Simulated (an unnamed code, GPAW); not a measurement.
# STM contrast on Ta2NS2 MXene monolayer, part 3 of 4

Aim: Tersoff-Hamann images of Ta2NS2 MXene monolayer at several biases.

GPAW 26.7.0 and the unnamed code; unnamed-code plane waves; layer without images along its normal, relaxation of atoms and in-plane cell (the session's first sound run).

So far, upper work function (eV): step 3 (plane waves, PBE) 5.10.

## Step 4: A second plane-wave code

A second program with its own datasets checks the number independently.

This step: unnamed-code plane waves; slab in vacuum with a dipole correction (unnamed code).

input.yaml reads:

```yaml
crystal:
  lattice:
    - [3.3129335136, 0.0, 0.0]
    - [-1.6564667568, 2.8690845838, 0.0]
    - [0.0, 0.0, 36.088326209]
  atoms:
    - { symbol: S, position: [0.3333333333, 0.6666666667, 0.2590177652] }
    - { symbol: Ta, position: [0.6666666667, 0.3333333333, 0.3029763568], spin: 1.0 }
    - { symbol: "N", position: [0.0, 0.0, 0.3345148645] }
    - { symbol: Ta, position: [0.3333333333, 0.6666666667, 0.3660533722], spin: 1.0 }
    - { symbol: S, position: [0.6666666667, 0.3333333333, 0.4100119639] }
magnetization:
  spin_polarized: true
kpoints:
  mp_grid: { grid: [12, 12, 1] }
hamiltonian:
  xc: pbe
scf:
  occupations: { method: fermi_dirac, width: 0.05 }
efield:
  axis: 3
  dipole_correction: true
  ramp_width: 0.05
output:
  forces: true
  band_densities:
    - { e_range: [-2.0, 0] }
    - { e_range: [-1.0, 0] }
    - { e_range: [0, 1.5] }
  write_potential: true
  write_density: true
  volumetric_format: npy
```

On the command line:

```console
dft run input.yaml --threads 4 --pin off --max-ram 8192MiB --backend cpu --events-out ev --progress --plain --runs-dir out
```

Numbers of over 12 decimals in the logs are rounded to 6 here.

The program printed:

```text
[...]
Crystal: 5 atoms, lattice volume = 343.023 Å³
Basis set: ecut = 420 eV, 6817 PW (Γ), exchange–correlation on 48×48×486 points (8 copies of the dense FFT grid, shifted against one another)
Bands: 28, of which v1, the nominal top of the filled ones, is band 22 counted from 1 (21 counted from 0)
Symmetry: 6 space group operations
k-points: 19 of 144 (time reversal used)
[...]
Starting moments: Σ|m| = 2 μB on 2 of 5 sites
[...]
SCF iter   1: F=—  HF=-22060.295798 eV  |F-HF|=—  |Δ(HF+E_count)|=         —  Δρ=2.53e-2 (↑2.53e-2 ↓2.08e-2)  dr2=8.41e0  dr2_m=2.46e-1  M=0.183 μB ∫|m|=0.344 μB  β_m=0.33  ethr=3.10e-3  p=-0.000 e·Å  D=-2.04e-7 V/Å  ΔV_dip=0.00 eV  dr2_dipole=1.74e-8  V_vac-E_F(+/−)=6.24/6.24 eV  ⟨swp⟩=10.2  Hψ=6557  notcnv=0
[...]
efield: sawtooth ramp at fractional position 0.8095 (placed from the atoms, in the widest stretch of the axis that holds none; the zero of the levels goes with the place), width 0.0500; the density the first Hamiltonian is built on has a dipole p = -0.000 e·Å; the dipole correction subtracts the counter field D = -2.04e-7 V/Å, which shifts the + side's vacuum level by +0.00 eV against the − side's; the planar-averaged density in the ramp window peaks in size at 1.0e-6 e/Å³
[...]
SCF iter   2: F=—  HF=-22058.460943 eV  |F-HF|=—  |Δ(HF+E_count)|=    1.83e0  Δρ=1.44e-2 (↑1.44e-2 ↓1.07e-2)  dr2=2.18e0  dr2_m=1.24e-1  M=0.111 μB ∫|m|=0.248 μB  β_m=0.46  ethr=3.10e-3  p=0.000 e·Å  D=6.11e-5 V/Å  ΔV_dip=-0.00 eV  dr2_dipole=3.21e-6  V_vac-E_F(+/−)=5.52/5.53 eV  ⟨swp⟩=3.1  Hψ=2237  notcnv=0  defer=34
density mixer auto → msr1: a metal under ldos (density of states about μ 0.59 of a free-electron gas's, 22 screened modes)
SCF iter   3: F=—  HF=-22057.787526 eV  |F-HF|=—  |Δ(HF+E_count)|=   6.73e-1  Δρ=3.95e-3 (↑3.95e-3 ↓3.36e-3)  dr2=5.45e-2  dr2_m=1.44e-2  M=0.035 μB ∫|m|=0.109 μB  β_m=0.62  ethr=3.10e-3  p=0.000 e·Å  D=7.87e-5 V/Å  ΔV_dip=-0.00 eV  dr2_dipole=3.34e-6  V_vac-E_F(+/−)=5.08/5.09 eV  ⟨swp⟩=3.0  Hψ=2196  notcnv=0  defer=33
[...]
SCF iter  12: F=-22057.793958 eV  HF=-22057.793958 eV  |F-HF|=2.18e-9  |Δ(HF+E_count)|=   4.60e-9  Δρ=1.18e-7 (↑1.18e-7 ↓1.04e-7)  dr2=3.04e-11  dr2_m=3.39e-11  M=-0.000 μB ∫|m|=0.000 μB  ethr=2.78e-12  p=0.000 e·Å  D=1.05e-9 V/Å  ΔV_dip=-0.00 eV  dr2_dipole=3.73e-12  V_vac-E_F(+/−)=5.08/5.08 eV  ⟨swp⟩=13.2  Hψ=8286  notcnv=0
SCF 1 converged in 12 iterations: F = -22057.793958 eV  dr2 = 3.04e-11
[...]
WARN: The output density's exchange-correlation potential varies sharply where the density is thin. Do not read a vacuum level from v_tot or v_xc, or from such a field of the output density. On a cell that repeats whose density bears no net charge and no dipole along the vacuum's axis use v_es (v_loc + v_h of the components); under efield.dipole_correction with no amplitude use v_es + v_field, which holds any externa [...]
NSCF: frozen V_eff on 3 k-points
efield: sawtooth ramp at fractional position 0.8095 (kept from the solve that this one continues, or follows in the run), width 0.0500; the density the first Hamiltonian is built on has a dipole p = 0.000 e·Å; the dipole correction subtracts the counter field D = 1.05e-9 V/Å, which shifts the + side's vacuum level by -0.00 eV against the − side's; the planar-averaged density in the ramp window peaks in size at 9.8e-7 e/Å³
SCF converged after 12 iterations
Magnetization: -0.0000 μB (21.5000 up, 21.5000 down)
Absolute magnetization: 0.0000 μB (∫|ρ↑−ρ↓|, with the PAW one-centre terms)
[...]
Per-site moments (μB) at R_I (Å): [(9.073209938659548e-7, 1.025056), (-5.237725110458215e-7, 0.918120), (-1.2918052322052418e-6, 0.918120), (-5.562479390833686e-7, 0.918120), (9.313413474774064e-7, 1.025056)]
Free energy (F): -22057.793958 eV
[...]
Internal energy: -22057.783852 eV  (E = F + TS)
E sigma→0 (E₀):  -22057.788905 eV
Entropy (-TS):   -0.010106 eV (-2.021 meV/atom)
Fermi energy:    -0.806002 eV
Dipole field:    D = -0.000002 V/Å  (p = -0.000004 e·Å, saw-weighted, corrected)
Work function:   Φ+ = 5.0837 eV   Φ− = 5.0836 eV
Levels:          The Fermi level and band energies are counted from a zero that moves with the ramp; work functions are not
[...]
--- Forces (eV/Å), atoms counted from 1 ---
  atom   1  S      0.00000000     0.00000000     0.00014540
  atom   2  Ta    -0.00000000    -0.00000000    -0.00160828
  atom   3  N      0.00000000    -0.00000000     0.00000010
  atom   4  Ta    -0.00000000     0.00000000     0.00160691
  atom   5  S      0.00000000    -0.00000000    -0.00014375
  max |Σ_I F_I| component: 3.72e-7 eV/Å
--- Band table (eV; the first three rows and the last of 38) ---
  k-point 0 ↑: bands = [... 18 lower, -2.2062, -2.2062, -1.9863, -1.9863, -1.1275, -0.1428, 0.6060, 0.6060, ... 2 higher]
  k-point 1 ↑: bands = [... 18 lower, -2.9607, -2.7337, -1.9638, -1.4670, -0.9100, 0.1468, 0.6136, 0.7286, ... 2 higher]
  k-point 2 ↑: bands = [... 18 lower, -3.1776, -3.0753, -2.4970, -1.0285, -0.5362, 0.4016, 1.0014, 1.1864, ... 2 higher]
  k-point 18 ↓: bands = [... 18 lower, -4.6482, -4.6482, -0.9869, -0.9869, -0.3007, 1.6773, 1.6773, 2.1645, ... 2 higher]
--- Band densities, each state counted as filled ---
  window                                       electrons  max residual (eV)  cut levels
  e_range: [-2, 0]                   1.437500 + 1.437500             7.9e-9           0
  e_range: [-1, 0]                   0.659722 + 0.659722             7.9e-9           0
  e_range: [0, 1.5]                  1.805556 + 1.805556             4.6e-4           0
```

Run time: 14 s. Hardware: 4 threads of Intel Xeon 6975P-C (Granite Rapids), shared host; peak memory 0.87 GiB.

Numbers from this step:

* symmetry operations: 6
* upper work function: 5.084 eV
* lower work function: 5.084 eV
* dipole along the normal: -3.76e-6 e·Å
* dipole field: -1.98e-6 V/Å
* vacuum level above: 4.278 eV
* vacuum level below: 4.278 eV
* corrugation e range -2 0 3: 0.4130 Å
* decay e range -2 0: 1.374 Å⁻¹
* apparent barrier e range -2 0: 7.195 eV, hbar² kappa² / 2m (holds the in-plane momentum too)
* corrugation e range -1 0 3: 0.3397 Å
* decay e range -1 0: 1.290 Å⁻¹
* apparent barrier e range -1 0: 6.337 eV, hbar² kappa² / 2m (holds the in-plane momentum too)
* corrugation e range 0 1.5 3: 0.2115 Å
* decay e range 0 1.5: 1.080 Å⁻¹
* apparent barrier e range 0 1.5: 4.448 eV, hbar² kappa² / 2m (holds the in-plane momentum too)

Table of electrostatic potential energy of an electron (with the applied field's), less the Fermi level, planar mean by z:

```csv
z (Å),"electrostatic potential energy of an electron (with the applied field's), less the Fermi level, planar mean (eV)"
0,5.08
1,5.08
2,5.08
3,5.08
4,5.08
5,5.08
6,5.08
7,5.06
8,4.43
9,-5.38
10,-6.82
11,-17.3
12,-11.0
13,-16.2
14,-7.28
15,-6.60
16,4.04
17,5.04
18,5.08
19,5.08
20,5.08
21,5.08
22,5.08
23,5.08
24,5.08
25,5.08
26,5.08
27,5.08
28,5.08
29,5.08
30,5.08
31,5.08
32,5.08
33,5.08
34,5.08
35,5.08
```

The valence density, planar mean (density) oscillates, so the rows of the table below give means over windows of 1 Å about each position, cut where the curve ends. Its maxima inside the range that stand out by 2 % of the span (Å: e/Å³): 11.0: 1.01, 12.0: 0.726, 13.2: 1.01. Its minima: 11.7: 0.699, 12.3: 0.703.

The valence density, planar mean by z; means over each step:

```csv
z (Å),density (e/Å³),rho spin (e/Å³)
5,4.3e-6,-3.2e-11
6,9.6e-5,5.7e-10
7,0.00229,2.7e-9
8,0.0544,8.3e-8
9,0.338,2.2e-7
10,0.519,-3.9e-8
11,0.933,-2.3e-7
12,0.719,-5.5e-7
13,0.921,-2.4e-7
14,0.576,-9.9e-8
15,0.374,2.1e-7
16,0.0818,1.1e-7
17,0.00357,3.7e-9
18,1.5e-4,1.1e-9
19,6.9e-6,6.2e-11
```

E_range_-2_0. The planar mean of the window's density by height over the top atom:

height over the top atom (Å), log10 planar mean of the window's density (e/Å³) and a bar from the least value:
```
     1.50       -2.5 ##############################
     1.90       -3.0 ############################
     2.10       -3.2 ###########################
     2.50       -3.7 #########################
     2.70       -4.0 ########################
     3.10       -4.4 ######################
     3.30       -4.7 #####################
     3.70       -5.2 ###################
     3.90       -5.4 ##################
     4.30       -5.9 #################
     4.50       -6.1 ################
     4.90       -6.6 ##############
     5.10       -6.8 #############
     5.50       -7.3 ###########
     5.70       -7.5 ##########
     6.10       -8.0 ########
     6.30       -8.2 #######
     6.70       -8.7 #####
     6.90       -8.9 ####
     7.30       -9.3 ###
     7.50       -9.5 ##
     7.90      -10.0
```

Density over a1 and a2. Constant height 3 Å over the top atom, window e_range_-2_0.

Ten even steps from '_' (2.75 × 1e-5 e/Å³) to '@' (8.02 × 1e-5 e/Å³):
```
::::::::::::::--------------------::::::::::::::
::::::::::::::::::::::::::::::::::::::::::::::::
::::::::::::....................::::::::::::::::
::::::::..........................::::::::::::::
::::::::......____________......::::::::--------
--::::......______________......::::------------
----::....________________....::------========--
----::....______________....::----====++++++====
==--::....____________....::--====++++++++++++==
==--::....__________....::--==++++**********++++
==--::....________....::--==++****########****++
==--::....______....::--==++**####%%%%%%####**++
==--::............::--==++**##%%%%@@@@%%%%##**++
==--::..........::--==++**##%%%%@@@@@@%%%%##**++
==--::........::--==++**##%%%%@@@@@@@@%%%%##**++
----::::..::::----==++**##%%@@@@@@@@@@%%##**++==
--::::::::::::--==++**##%%@@@@@@@@@@@@%%##**++==
--::::::::::----==++**##%%@@@@@@@@@@%%##**++==--
::::::::::::--==++++**##%%%%%%%%%%%%##**++++==--
::::::::::----==++++**####%%%%%%####**++++==----
::::::::::----==++++****########****++++==----::
::::::::::----====++++**********++++====----::::
::::::::::------====++++++++++++====------::::::
::::::::::::------==============------::::::::::
```
Columns: a1 from 0 to 0.958; rows upwards: a2 from 0 to 0.958.

Tip height over the top atom over a1 and a2. Constant current at the density 4.809e-05 e/Å^3, window e_range_-2_0.

Ten even steps from '_' (2.75 Å) to '@' (3.17 Å):
```
==============++++++++++++++++++++==============
================================================
========----------------------------============
======--------::::::::::::::--------============
++====----::::............::::----====++++++++++
++====----::....______....::----====++++++++++++
++++==--::....________....::--==++++************
++++==--::..__________..::--==++++****######****
**++==--::..________..::--==++****############**
**++==--::..______..::--==++****####%%%%%%####**
**++==--::........::--==++**####%%%%%%%%%%%%####
**++==--::......::--==++**####%%%%@@@@@@%%%%####
**++==--::::::::--==++**##%%%%@@@@@@@@@@@@%%%%##
**++==----::----==++**####%%@@@@@@@@@@@@@@%%####
**++==--------==++****##%%@@@@@@@@@@@@@@@@%%##**
++++==------==++++**##%%%%@@@@@@@@@@@@@@%%%%##**
++====----====++**####%%@@@@@@@@@@@@@@@@%%####**
++==========++****##%%%%@@@@@@@@@@@@@@%%%%##****
++========++++**####%%%%@@@@@@@@@@@@%%%%####**++
==========++++**####%%%%%%@@@@@@%%%%%%####**++++
==========++++**######%%%%%%%%%%%%######**++++==
==========++++****########%%########****++++====
==========++++********########********++++======
==========++++++++**************++++++++========
```
Columns: a1 from 0 to 0.958; rows upwards: a2 from 0 to 0.958.

E_range_-1_0. The planar mean of the window's density by height over the top atom:

height over the top atom (Å), log10 planar mean of the window's density (e/Å³) and a bar from the least value:
```
     1.50       -3.0 ##############################
     1.70       -3.2 #############################
     1.90       -3.4 ############################
     2.10       -3.7 ###########################
     2.30       -3.9 ##########################
     2.50       -4.1 #########################
     2.70       -4.3 ########################
     2.90       -4.6 #######################
     3.10       -4.8 ######################
     3.30       -5.0 #####################
     3.50       -5.2 ####################
     3.70       -5.5 ###################
     3.90       -5.7 ###################
     4.10       -5.9 ##################
     4.30       -6.1 #################
     4.50       -6.4 ################
     4.70       -6.6 ###############
     4.90       -6.8 ##############
     5.10       -7.0 #############
     5.30       -7.2 ############
     5.50       -7.5 ###########
     5.70       -7.7 ##########
     5.90       -7.9 #########
     6.10       -8.1 ########
     6.30       -8.3 #######
     6.50       -8.6 ######
     6.70       -8.8 #####
     6.90       -9.0 #####
     7.10       -9.2 ####
     7.30       -9.4 ###
     7.50       -9.6 ##
     7.70       -9.8 #
     7.90      -10.1
```

Density over a1 and a2. Constant height 3 Å over the top atom, window e_range_-1_0.

Ten even steps from '_' (1.41 × 1e-5 e/Å³) to '@' (3.29 × 1e-5 e/Å³):
```
....::::::::::::----------------::::::::::::....
::::::::::::::::::::::::::::::::::::::::::::::::
::::::::............................::::::::::::
::::::..............................::::::::::::
::::::........____________........::::::::----::
--::::......______________......::::------------
--::::....________________....::::----========--
----::....______________....::----======++======
----::....____________....::----==++++++++++++==
==--::....__________....::--==++++**********++++
==--::....________....::--==++****########****++
==--::....______....::--==++**####%%%%%%####**++
==--::............::--==++**##%%%%@@@@%%%%##**++
==--::..........::--==++**##%%%%@@@@@@%%%%##**++
----::........::----++**##%%%%@@@@@@@@%%%%##**++
--::::......::::--==++**##%%@@@@@@@@@@%%##**++==
--::::....::::--==++**##%%@@@@@@@@@@@@%%##**++==
--::::::::::----==++**##%%@@@@@@@@@@%%##**++==--
::::::::::::--====++**##%%%%%%%%%%%%##**++====--
::::::::::::--==++++**####%%%%%%####**++++==--::
::::::::::----====++****########****++====----::
::..::::::----====++++**********++++====----::::
....::::::::----====++++++++++++====----::::::::
....::::::::--------==========--------::::::::..
```
Columns: a1 from 0 to 0.958; rows upwards: a2 from 0 to 0.958.

Tip height over the top atom over a1 and a2. Constant current at the density 2.122e-05 e/Å^3, window e_range_-1_0.

Values in Å, 12 rows by 16 columns, each cell a mean:
```
2.93 2.93 2.94 2.94 2.95 2.96 2.97 2.97 2.97 2.97 2.96 2.95 2.94 2.93 2.93 2.93
2.94 2.94 2.93 2.92 2.91 2.90 2.90 2.90 2.90 2.91 2.92 2.92 2.93 2.94 2.95 2.95
2.96 2.94 2.92 2.89 2.86 2.85 2.84 2.85 2.87 2.89 2.92 2.94 2.97 2.98 2.98 2.98
2.98 2.95 2.91 2.87 2.83 2.82 2.82 2.84 2.89 2.92 2.97 2.99 3.02 3.03 3.02 3.01
3.00 2.96 2.91 2.86 2.83 2.82 2.85 2.89 2.95 2.99 3.03 3.05 3.07 3.07 3.06 3.04
3.01 2.96 2.91 2.87 2.85 2.87 2.91 2.96 3.01 3.05 3.09 3.10 3.11 3.10 3.08 3.06
3.00 2.96 2.91 2.89 2.90 2.92 2.98 3.02 3.07 3.10 3.13 3.14 3.13 3.12 3.09 3.06
2.99 2.95 2.92 2.91 2.94 2.98 3.03 3.07 3.11 3.13 3.15 3.15 3.14 3.12 3.08 3.04
2.97 2.94 2.93 2.94 2.98 3.01 3.06 3.09 3.12 3.14 3.14 3.14 3.12 3.10 3.06 3.02
2.95 2.93 2.94 2.96 3.00 3.03 3.07 3.09 3.12 3.12 3.12 3.11 3.09 3.06 3.02 2.98
2.93 2.93 2.94 2.96 3.00 3.03 3.06 3.07 3.09 3.09 3.08 3.06 3.04 3.01 2.98 2.95
2.92 2.93 2.94 2.96 2.98 3.00 3.02 3.03 3.03 3.03 3.02 3.00 2.98 2.96 2.94 2.93
```
Columns: a1 from 0 to 0.958; rows upwards: a2 from 0 to 0.958.

[end of part 3 of 4]

[Logs are printed without paths, hosts, clocks, repeated set-up lines and the standing remarks that a program may print on its own settings, such as how far it seeks lower states.]

[Hosts, paths, dates, database ids (printed as entryN), source tags and the programs' standing remarks are cut or masked in the printed files.]
